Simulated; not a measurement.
# 3-layer puckered SnS (AB) in a perpendicular field, part 2 of 3

Aim: how the 3-layer puckered SnS (AB) screens a field along its normal, and what the field does to its bands. A positive field points along +c.

Plane-wave DFT, PBE-D3(BJ), built-in PAW.

So far. Step 2 (Relaxing the slab): The lattice constant a goes from 4.300 to 4.168 Å.

## (3) Atoms held, field 0, start network

A sawtooth potential applies the field, turning back in the middle of the vacuum. With the dipole correction the typed value is the field outside the slab. The induced dipole is small, so the SCF threshold is tight.

The cell differs from the one that the last finished run ended in (c 58.813 → 32.188 Å).

Input file input.yaml:

```yaml
crystal:
  lattice:
    - [4.1681088486, 0.0, 0.0]
    - [0.0, 4.0374774562, 0.0]
    - [0.0, 0.0, 32.1875560123]
  atoms:
    - { symbol: Sn, position: [0.0265839505, 0.0, 0.2796111639] }
    - { symbol: S, position: [0.466725242, 0.5, 0.2894278508] }
    - { symbol: S, position: [0.967387515, 0.0, 0.3598425615] }
    - { symbol: Sn, position: [0.5333043586, 0.5, 0.369784547] }
    - { symbol: Sn, position: [0.0371694024, 0.5, 0.4548075984] }
    - { symbol: S, position: [0.4688295315, 0.0, 0.4645386102] }
    - { symbol: S, position: [0.9688295315, 0.5, 0.5354613898] }
    - { symbol: Sn, position: [0.5371694024, 0.0, 0.5451924016] }
    - { symbol: Sn, position: [0.0333043586, 0.0, 0.630215453] }
    - { symbol: S, position: [0.467387515, 0.5, 0.6401574385] }
    - { symbol: S, position: [0.966725242, 0.0, 0.7105721492] }
    - { symbol: Sn, position: [0.5265839505, 0.5, 0.7203888361] }
kpoints:
  mp_grid: { grid: [10, 12, 1] }
  band_path:
    path:
      - [0, 0, 0]
      - [0.5, 0, 0]
      - [0.5, 0.5, 0]
      - [0, 0, 0]
      - [0, 0.5, 0]
      - [0.5, 0.5, 0]
    npoints: 16
hamiltonian:
  xc: pbe
  dispersion: d3bj
scf:
  occupations: { method: fermi_dirac, width: 0.05 }
  convergence: { dr2_threshold: 1.0e-10 }
efield:
  axis: 3
  dipole_correction: true
  ramp_position: 0.97
  ramp_width: 0.06
  amplitude: 0
output:
  dos: { projected: true, e_range: [-6, 5] }
  bader: true
  write_potential: true
  write_density: true
  volumetric_format: npy
  elf: true
```

Launch:

```
$ dft run input.yaml --threads 4 --pin off --max-ram 6144MiB --backend cpu --events-out ev --progress --plain --runs-dir out
```

Numbers of over 12 decimals in the logs are rounded to 6 here.

The program printed:

```text
[...]
Crystal: 12 atoms, lattice volume = 541.673 Å³
Basis set: ecut = 420 eV, 10575 PW (Γ)
Bands: 72, of which v1, the nominal top of the filled ones, is band 60 counted from 1 (59 counted from 0)
Symmetry: 2 space group operations
k-points: 42 of 120 (time reversal used)
[...]
SCF iter   1: F=—  HF=-41566.429670 eV  |F-HF|=—  |Δ(HF+E_count)|=         —  Δρ=1.24e-3  dr2=3.31e-2  ethr=1.77e-3  p=0.000 e·Å  D=1.07e-13 V/Å  ΔV_dip=-0.00 eV  dr2_dipole=2.81e-8  V_vac-E_F(+/−)=3.94/3.94 eV  ⟨swp⟩=7.5  Hψ=12645  notcnv=0  defer=14
efield: sawtooth ramp at fractional position 0.9700 (set: `efield.ramp_position`, or a place that a band, a saddle search or an elastic batch's reference lends), width 0.0600; the density the first Hamiltonian is built on has a dipole p = 0.000 e·Å; the dipole correction subtracts the counter field D = 1.07e-13 V/Å, which shifts the + side's vacuum level by -0.00 eV against the − side's; the planar-averaged density in the ramp window peaks in size at 2.0e-6 e/Å³
[...]
SCF iter   2: F=—  HF=-41566.431193 eV  |F-HF|=—  |Δ(HF+E_count)|=   1.52e-3  Δρ=9.02e-4  dr2=5.37e-2  ethr=2.76e-5  p=0.000 e·Å  D=3.24e-5 V/Å  ΔV_dip=-0.00 eV  dr2_dipole=3.40e-7  V_vac-E_F(+/−)=4.09/4.09 eV  ⟨swp⟩=3.4  Hψ=7387  notcnv=0  defer=166
[...]
SCF iter  13: F=-41566.426994 eV  HF=-41566.426994 eV  |F-HF|=6.55e-11  |Δ(HF+E_count)|=  7.28e-12  Δρ=3.85e-8  dr2=3.29e-11  ethr=1.00e-12  p=-0.000 e·Å  D=-5.18e-7 V/Å  ΔV_dip=0.00 eV  dr2_dipole=4.00e-13  V_vac-E_F(+/−)=3.92/3.92 eV  ⟨swp⟩=9.7  Hψ=8088  notcnv=0
SCF 1 converged in 13 iterations: F = -41566.426994 eV  dr2 = 3.29e-11
[...]
NSCF: frozen V_eff on 81 k-points
efield: sawtooth ramp at fractional position 0.9700 (kept from the solve that this one continues, or follows in the run), width 0.0600; the density the first Hamiltonian is built on has a dipole p = -0.000 e·Å; the dipole correction subtracts the counter field D = -5.18e-7 V/Å, which shifts the + side's vacuum level by +0.00 eV against the − side's; the planar-averaged density in the ramp window peaks in size at 3.1e-8 e/Å³
WARN: The output density's exchange-correlation potential varies sharply where the density is thin. Do not read a vacuum level from v_tot or v_xc, or from such a field of the output density. On a cell that repeats whose density bears no net charge and no dipole along the vacuum's axis use v_es (v_loc + v_h of the components); under efield.dipole_correction with no amplitude use v_es + v_field, which holds any externa [...]
SCF converged after 13 iterations
Free energy (F): -41566.426994 eV
[...]
Internal energy: -41566.426992 eV  (E = F + TS)
E sigma→0 (E₀):  -41566.426993 eV
Entropy (-TS):   -0.000003 eV (-0.000 meV/atom)
Fermi energy:    2.831250 eV
Dipole field:    D = -0.000000 V/Å  (p = -0.000000 e·Å, saw-weighted, corrected)
Work function:   Φ+ = 3.9173 eV   Φ− = 3.9173 eV
Levels:          The Fermi level and band energies are counted from a zero that moves with the ramp; work functions are not
[...]
--- Band table (eV; the first three rows and the last of 42) ---
  k-point 0: bands = [... 56 lower, 0.4351, 1.8102, 1.9635, 1.9743, 3.3143, 4.3175, 5.4070, 5.4748, ... 8 higher]
  k-point 1: bands = [... 56 lower, 0.7033, 1.7953, 1.9124, 1.9460, 3.3708, 4.3562, 5.4375, 5.5100, ... 8 higher]
  k-point 2: bands = [... 56 lower, 1.1018, 1.6704, 1.8202, 1.8485, 3.5521, 4.4617, 5.0580, 5.2267, ... 8 higher]
  k-point 41: bands = [... 56 lower, 0.5309, 0.5309, 0.6319, 0.6319, 5.1497, 5.1498, 5.3184, 5.3184, ... 8 higher]
--- Bader charges: 12 sites ---
  site symbol  charge [e]  shift [e]
     0     Sn      0.9869     0.0006
     1      S     -0.9851     0.0006
     2      S     -0.9810     0.0007
     3     Sn      0.9781     0.0007
     4     Sn      0.9773     0.0007
     5      S     -0.9761     0.0007
     6      S     -0.9761     0.0007
     7     Sn      0.9772     0.0007
     8     Sn      0.9781     0.0007
     9      S     -0.9809     0.0007
    10      S     -0.9851     0.0006
    11     Sn      0.9869     0.0006
  estimated error of the sums over rays = 2.9e-4 e
```

It took 71 s on 4 threads of Intel Xeon Platinum 8559C (Emerald Rapids), shared host; peak memory 2.7 GiB.

In the SCF lines HF is the Harris–Foulkes energy and dr2 the Hartree energy of the density residual, in eV; the loop may stop once dr2 is under the threshold and the program's other checks hold. Hψ counts applications of the Hamiltonian.

This step gave:

| Quantity | Value |
| --- | --- |
| dipole along the normal | -2.11e-9 e·Å |
| gap along the path | 0.9529 eV |
| smallest direct gap along the path | 1.033 eV |
| ionisation energy, upper face | 4.387 eV |
| electron affinity, upper face | 3.434 eV |
| gap, the smaller of path and mesh | 0.9529 eV |

Running mean over a fixed 2.5 Å (it still follows the layers) of the planar mean; the ramp of the sawtooth is left out. Table of electron's electrostatic potential energy less the Fermi level by z:

```csv
z (Å),electron's electrostatic potential energy less the Fermi level (eV)
4,3.92
5,3.91
6,3.87
7,3.13
8,-0.0214
9,-3.06
10,-3.23
11,-3.15
12,-3.11
13,-1.28
14,-2.16
15,-3.16
16,-3.52
17,-3.08
18,-2.62
19,-1.15
20,-2.92
21,-3.05
22,-3.43
23,-3.12
24,-0.822
25,2.70
26,3.83
27,3.91
28,3.92
```

The density of states has structure finer than the step of the table below, so its rows give means over 0.25 eV, whole bins alone (the curve runs from -6 to 2.38 eV). Peaks (eV: height): -3.960: 10.8, -2.910: 11.4, -2.500: 16.0, -1.400: 10.1, -1.200: 11.0, -1.010: 14.9, 1.550: 9.74.

Table of density of states by energy, zero at the Fermi level of the run, which the smearing sets inside the gap; means over each step:

```csv
energy (eV),density of states (states/eV a cell)
-5.75,1.06
-5.50,1.74
-5.25,3.76
-5.00,5.24
-4.75,4.59
-4.50,5.99
-4.25,6.63
-4.00,9.27
-3.75,8.47
-3.50,8.75
-3.25,8.76
-3.00,9.64
-2.75,9.74
-2.50,14.0
-2.25,7.83
-2.00,5.52
-1.75,5.30
-1.50,8.45
-1.25,8.22
-1.00,10.8
-0.75,2.13
-0.50,0.181
-0.25,0
0.00,0
0.25,0
0.50,0.304
0.75,1.18
1.00,5.44
1.25,4.96
1.50,8.75
1.75,6.36
2.00,7.35
2.25,8.00
```

Projected DOS per atom over height of the atomic layer and energy from the Fermi level. Layers: SnS SnS SnS SnS SnS SnS from below.

Ten even steps from '0' (0.00 states/eV) to '9' (1.04 states/eV), each cell a mean:
```
655556
544445
555555
334433
000000
000000
000000
000000
554455
766667
455554
444444
998899
788887
767767
766667
776677
555555
234432
344443
112211
000000
```
Columns: height of the atomic layer (Å) from 9.16 to 23.0 (not evenly spaced); rows upwards: energy from the Fermi level (eV) from -5.96 to 2.32.

Electronic bands along the path, in eV, zero at the Fermi level of the run, which the smearing sets inside the gap:

```csv
point,band 57,band 58,band 59,band 60,band 61,band 62,band 63,band 64
Γ,-2.40,-1.02,-0.87,-0.86,0.48,1.49,2.58,2.64
halfway,-1.22,-1.22,-0.98,-0.77,0.96,1.08,1.52,1.90
X,-0.97,-0.97,-0.73,-0.73,0.99,0.99,1.31,1.31
halfway,-1.98,-1.98,-1.57,-1.57,1.43,1.43,2.18,2.18
S,-2.30,-2.30,-2.20,-2.20,2.32,2.32,2.49,2.49
halfway,-1.72,-1.05,-1.03,-0.90,1.02,1.46,1.58,1.95
Γ,-2.40,-1.02,-0.87,-0.86,0.48,1.49,2.58,2.64
halfway,-1.41,-1.30,-1.14,-1.06,1.03,1.40,1.80,1.80
Y,-1.06,-1.06,-0.59,-0.59,1.03,1.03,1.20,1.20
halfway,-2.00,-2.00,-1.81,-1.81,1.45,1.45,2.16,2.16
S,-2.30,-2.30,-2.20,-2.20,2.32,2.32,2.49,2.49
```

ELF in the ca plane at fractional y = 0.000, with atoms of Sn and S within 0.2 Å of it. It is the smooth field of the valence electrons, not physical close to the nuclei.

Ten even steps from '0' (0.00) to '9' (0.88), each cell a mean:
```
00000000000001479986310134893059830000000000
00000000000000247987543324798789720012331001
00000000000000013566543322578987400257876312
00000000000000000122222100146653101699998632
00000000000000000000000000012211003898579842
00000000000000000000000000000000004896039843
00000000000000000001111100001110003797359843
00000000000000001344332211135553101589998632
00000000000000135775432322479998400257876311
00000000000001358985300123799899720013432100
00000000000001479985200024894269830000100000
```
Columns run along c (16.0 Å, from fractional 0.04 to 0.53 of the cell), rows up along a (4.2 Å). Atoms in or near the plane, at fractional coordinates: Sn at (0.28, 0.03), S at (0.36, 0.97), S at (0.46, 0.47).

Valence density in the ca plane at fractional y = 0.000, with atoms of Sn and S within 0.2 Å of it. It is the smooth field of the valence electrons, not physical close to the nuclei.

Ten steps, logarithmic in the rise over the least value, from '0' (0 e/Å³) to '9' (15 e/Å³), each cell a mean:
```
00000000000000000013578642344244210000000000
00000000000000000012345422234443100001110001
00000000000000000001122111123332100012221111
00000000000000000000011000011211000123433223
00000000000000000000000000000100000234444324
00000000000000000000000000000000001244234324
00000000000000000000011100000000000234344323
00000000000000000001122210011111000123443211
00000000000000000012355421123322100012221100
00000000000000000013588742234443100001110000
00000000000000000013699853344344210000000000
```
Columns run along c (16.0 Å, from fractional 0.04 to 0.53 of the cell), rows up along a (4.2 Å). Atoms in or near the plane, at fractional coordinates: Sn at (0.28, 0.03), S at (0.36, 0.97), S at (0.46, 0.47).

Electrostatic potential energy in the ca plane at fractional y = 0.000, with atoms of Sn and S within 0.2 Å of it. With pseudopotentials it is smooth inside the atoms' cores, unlike the true potential.

Ten even steps from '0' (-31 eV) to '9' (7 eV), each cell a mean:
```
99999999999999999986489747710103899999999999
99999999999999999998544468850016999999999998
99999999999999999999876789986678999999889987
99999999999999999999999999999999999985347874
99999999999999999999999999999999999950003774
99999999999999999999999999999999999830101774
99999999999999999999988999999999999850003785
99999999999999999998766789999999999984237898
99999999999999999997544468987789999998889999
99999999999999999986499747861127999999999999
99999999999999999985699946720003899999999999
```
Columns run along c (16.0 Å, from fractional 0.04 to 0.53 of the cell; values clipped at the 3rd and 97th percentile), rows up along a (4.2 Å). Atoms in or near the plane, at fractional coordinates: Sn at (0.28, 0.03), S at (0.36, 0.97), S at (0.46, 0.47).

The gap is 0.95 eV, with the valence edge 4.39 eV and the conduction edge 3.43 eV under the upper vacuum level.

## (4) Single point, field 0.1 V/Å

input.yaml: that of step 3 with these lines changed.

```diff
@@ -40,6 +40,4 @@
   ramp_width: 0.06
-  amplitude: 0
+  amplitude: 0.1
 output:
-  dos: { projected: true, e_range: [-6, 5] }
-  bader: true
   write_potential: true
@@ -47,2 +45 @@
   volumetric_format: npy
-  elf: true
```

The program printed:

```text
[...]
Crystal: 12 atoms, lattice volume = 541.673 Å³
Basis set: ecut = 420 eV, 10575 PW (Γ)
Bands: 72, of which v1, the nominal top of the filled ones, is band 60 counted from 1 (59 counted from 0)
Symmetry: 2 space group operations
k-points: 42 of 120 (time reversal used)
[...]
k-point 0: bands = [... 56 lower, 0.4447, 1.8088, 1.9293, 2.0085, 3.3112, 4.3151, 5.4034, 5.4647, ... 8 higher]
  k-point 1: bands = [... 56 lower, 0.7081, 1.7946, 1.8851, 1.9727, 3.3678, 4.3539, 5.4303, 5.5044, ... 8 higher]
  k-point 2: bands = [... 56 lower, 1.1073, 1.6676, 1.7972, 1.8731, 3.5492, 4.4599, 5.0497, 5.2229, ... 8 higher]
  k-point 41: bands = [... 56 lower, 0.5274, 0.5336, 0.6212, 0.6550, 5.1400, 5.1583, 5.2918, 5.3420, ... 8 higher]
[key lines of the parts left out:]
SCF converged after 16 iterations
Free energy (F): -41566.434420 eV
Fermi energy:    2.831287 eV
Dipole field:    D = 0.049611 V/Å  (p = 0.148509 e·Å, saw-weighted, corrected)
```

Wall time 56 s (4 threads); peak memory 2.2 GiB; 3.7 min of CPU time.

The dipole is 0.149 e·Å, and the gap 0.946 eV.

## (5) Atoms held, field -0.1 V/Å

input.yaml: that of step 4 with these lines changed.

```diff
@@ -40,3 +40,3 @@
   ramp_width: 0.06
-  amplitude: 0.1
+  amplitude: -0.1
 output:
```

The program printed:

```text
[...]
Crystal: 12 atoms, lattice volume = 541.673 Å³
Basis set: ecut = 420 eV, 10575 PW (Γ)
Bands: 72, of which v1, the nominal top of the filled ones, is band 60 counted from 1 (59 counted from 0)
Symmetry: 2 space group operations
k-points: 42 of 120 (time reversal used)
[...]
k-point 0: bands = [... 56 lower, 0.4447, 1.8088, 1.9293, 2.0085, 3.3112, 4.3151, 5.4034, 5.4647, ... 8 higher]
  k-point 1: bands = [... 56 lower, 0.7081, 1.7946, 1.8851, 1.9727, 3.3678, 4.3539, 5.4303, 5.5044, ... 8 higher]
  k-point 2: bands = [... 56 lower, 1.1073, 1.6676, 1.7972, 1.8731, 3.5492, 4.4599, 5.0497, 5.2229, ... 8 higher]
  k-point 41: bands = [... 56 lower, 0.5274, 0.5336, 0.6212, 0.6550, 5.1400, 5.1583, 5.2918, 5.3420, ... 8 higher]
[key lines of the parts left out:]
SCF converged after 16 iterations
Free energy (F): -41566.434420 eV
Fermi energy:    2.831288 eV
Dipole field:    D = -0.049612 V/Å  (p = -0.148511 e·Å, saw-weighted, corrected)
```

Run time: 56 s. Hardware: 4 threads; peak memory 2.2 GiB; 3.7 min of CPU time.

The dipole is -0.149 e·Å, and the gap 0.946 eV.

## (6) Atoms held, field 0.2 V/Å

input.yaml: that of step 5 with these lines changed.

```diff
@@ -40,3 +40,3 @@
   ramp_width: 0.06
-  amplitude: -0.1
+  amplitude: 0.2
 output:
```

The program printed:

```text
[...]
Crystal: 12 atoms, lattice volume = 541.673 Å³
Basis set: ecut = 420 eV, 10575 PW (Γ)
Bands: 72, of which v1, the nominal top of the filled ones, is band 60 counted from 1 (59 counted from 0)
Symmetry: 2 space group operations
k-points: 42 of 120 (time reversal used)
[...]
k-point 0: bands = [... 56 lower, 0.4678, 1.8039, 1.8914, 2.0470, 3.3019, 4.3073, 5.3863, 5.4360, ... 8 higher]
  k-point 1: bands = [... 56 lower, 0.7213, 1.7919, 1.8459, 2.0104, 3.3586, 4.3464, 5.4012, 5.4894, ... 8 higher]
  k-point 2: bands = [... 56 lower, 1.1225, 1.6582, 1.7676, 1.9083, 3.5402, 4.4541, 5.0268, 5.2143, ... 8 higher]
  k-point 41: bands = [... 56 lower, 0.5232, 0.5354, 0.6295, 0.6835, 5.1290, 5.1656, 5.2632, 5.3608, ... 8 higher]
[key lines of the parts left out:]
SCF converged after 17 iterations
Free energy (F): -41566.456697 eV
Fermi energy:    2.831252 eV
Dipole field:    D = 0.099235 V/Å  (p = 0.297057 e·Å, saw-weighted, corrected)
```

It took 56 s on 4 threads; peak memory 2.2 GiB; 3.7 min of CPU time.

The dipole is 0.297 e·Å, and the gap 0.926 eV.

## (7) Atoms held, field -0.2 V/Å

input.yaml: that of step 6 with these lines changed.

```diff
@@ -40,3 +40,3 @@
   ramp_width: 0.06
-  amplitude: 0.2
+  amplitude: -0.2
 output:
```

The program printed:

```text
[...]
Crystal: 12 atoms, lattice volume = 541.673 Å³
Basis set: ecut = 420 eV, 10575 PW (Γ)
Bands: 72, of which v1, the nominal top of the filled ones, is band 60 counted from 1 (59 counted from 0)
Symmetry: 2 space group operations
k-points: 42 of 120 (time reversal used)
[...]
k-point 0: bands = [... 56 lower, 0.4678, 1.8039, 1.8914, 2.0470, 3.3018, 4.3073, 5.3863, 5.4360, ... 8 higher]
  k-point 1: bands = [... 56 lower, 0.7213, 1.7919, 1.8459, 2.0104, 3.3586, 4.3464, 5.4012, 5.4894, ... 8 higher]
  k-point 2: bands = [... 56 lower, 1.1225, 1.6582, 1.7676, 1.9083, 3.5402, 4.4541, 5.0268, 5.2143, ... 8 higher]
  k-point 41: bands = [... 56 lower, 0.5231, 0.5354, 0.6295, 0.6835, 5.1290, 5.1656, 5.2632, 5.3608, ... 8 higher]
[key lines of the parts left out:]
SCF converged after 17 iterations
Free energy (F): -41566.456698 eV
Fermi energy:    2.831250 eV
Dipole field:    D = -0.099236 V/Å  (p = -0.297060 e·Å, saw-weighted, corrected)
```

Run time: 57 s. Hardware: 4 threads; peak memory 2.2 GiB; 3.7 min of CPU time.

The dipole is -0.297 e·Å, and the gap 0.926 eV.

## (8) Single point, field 0.35 V/Å

input.yaml: that of step 7 with these lines changed.

```diff
@@ -38,6 +38,8 @@
   dipole_correction: true
-  ramp_position: 0.97
-  ramp_width: 0.06
-  amplitude: -0.2
+  ramp_position: 0.9535
+  ramp_width: 0.0929
+  amplitude: 0.35
 output:
+  dos: { projected: true, e_range: [-6, 5] }
+  bader: true
   write_potential: true
@@ -45 +47,2 @@
   volumetric_format: npy
+  elf: true
```

The program printed:

```text
[...]
Crystal: 12 atoms, lattice volume = 541.673 Å³
Basis set: ecut = 420 eV, 10575 PW (Γ)
Bands: 72, of which v1, the nominal top of the filled ones, is band 60 counted from 1 (59 counted from 0)
Symmetry: 2 space group operations
k-points: 42 of 120 (time reversal used)
[...]
0     Sn      0.9668     0.0006
     1      S     -0.9934     0.0006
     2      S     -0.9769     0.0007
     3     Sn      0.9812     0.0007
     4     Sn      0.9732     0.0007
     5      S     -0.9791     0.0007
     6      S     -0.9727     0.0007
     7     Sn      0.9809     0.0007
     8     Sn      0.9746     0.0007
     9      S     -0.9847     0.0007
    10      S     -0.9763     0.0006
    11     Sn      1.0063     0.0006
  estimated error of the sums over rays = 2.8e-4 e
[key lines of the parts left out:]
SCF converged after 16 iterations
Free energy (F): -41566.517977 eV
Fermi energy:    2.830391 eV
Dipole field:    D = 0.173726 V/Å  (p = 0.520044 e·Å, saw-weighted, corrected)
```

Run time: 78 s. Hardware: 4 threads; peak memory 2.6 GiB.

The dipole is 0.520 e·Å, and the gap 0.874 eV.

[end of part 2 of 3]

[Logs are printed without paths, hosts, clocks, repeated set-up lines and the standing remarks that a program may print on its own settings, such as how far it seeks lower states.]

[Hosts, paths, dates, database ids (printed as entryN), source tags and the programs' standing remarks are cut or masked in the printed files.]

[Maps of the electrostatic potential energy from the program leave out the sawtooth potential of an applied field or a dipole correction, so their vacuum need not be flat; planar profiles and work functions include it.]

[The density of states shown here was stored with 400 of the rows of the run's finer table, so its peaks can read low, often by over a quarter, or be missed, and its means over a window can be off by a tenth or more.]
